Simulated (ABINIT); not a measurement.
Computed results, one entry a study.

```
! title: Cs3SBr (Pm-3m): modes at Γ and the response to a field
! method: DFT LDA, scalar-relativistic, plane waves, PseudoDojo norm-conserving pseudopotentials
! program: ABINIT 10.8.3
! settings of one run: cutoff 21 Ha, 4×4×4 k-mesh, nonlocal form spherical harmonics, fixed occupations, q point (0, 0, 0), field response on, tolvrs 1.00e-10
! notes: The structure was built from a prototype and need not be the compound’s stable phase. The field response is not converged in its k mesh. ε∞, the Born charges and what follows from them are probably not converged in the k mesh. These are harmonic frequencies at zero temperature: anharmonic shifts and linewidths and thermal expansion are left out. Spin-orbit coupling is left out, which can matter for the heavy elements here.
! space group after relaxation: Pm-3m
! volume per atom: 52.3 Å³
! highest optical zone-centre mode (no LO-TO term): 168.0 cm⁻¹
! lowest optical zone-centre mode: -47.8 cm⁻¹
! highest mode moved by the LO-TO term (probably not converged in the k mesh): 205.0 cm⁻¹
! mean high-frequency dielectric constant (probably not converged in the k mesh): 2.90
! largest Born charge in size (third of the trace) (probably not converged in the k mesh): 2.45 e
! imaginary optical modes at the zone centre (no q mesh in this session): yes
CELL_PARAMETERS angstrom
6.39388 0.00000 0.00000
0.00000 6.39388 0.00000
0.00000 0.00000 6.39388
ATOMIC_POSITIONS crystal
Br 0.00000 0.00000 0.00000
S 0.50000 0.50000 0.50000
Cs 0.50000 0.50000 0.00000
Cs 0.50000 0.00000 0.50000
Cs 0.00000 0.50000 0.50000
```

Wall times in the study that this comes from, which may hold more runs than are used here (ABINIT, LDA, Cs3SBr, 5 atoms, k-mesh 4×4×4), on shared hosts:

| run | cutoff | hardware | runs | wall time |
| --- | --- | --- | --- | --- |
| single point | 21 Ha | 4 MPI ranks of Arm Neoverse V2 | 2 | 19 to 66 s each |
| relax cell and atoms | 22 Ha | 4 MPI ranks of Arm Neoverse V2 | 1 | 5.9 min |
| relax cell and atoms | 27 Ha | 4 MPI ranks of Arm Neoverse V2 | 1 | 3.1 min |
| non-self-consistent bands | 21 Ha | 4 MPI ranks of Arm Neoverse V2 | 1 | 26 s |
| zone-centre linear response | 21 Ha | 4 MPI ranks of Arm Neoverse V2 | 1 | 9 min |
| zone-centre analysis | 21 Ha | 1 thread of Arm Neoverse V2 | 1 | 0.64 s |

Each time is that of one step. Some steps read the files of earlier runs, which need not all be listed here.

[Host names and launcher messages were left out of these logs when they were recorded.]

[Logs are printed without paths, hosts, clocks, repeated set-up lines and the standing remarks that a program may print on its own settings, such as how far it seeks lower states.]

[Hosts, paths, dates, database ids (printed as entryN), source tags and the programs' standing remarks are cut or masked in the printed files.]
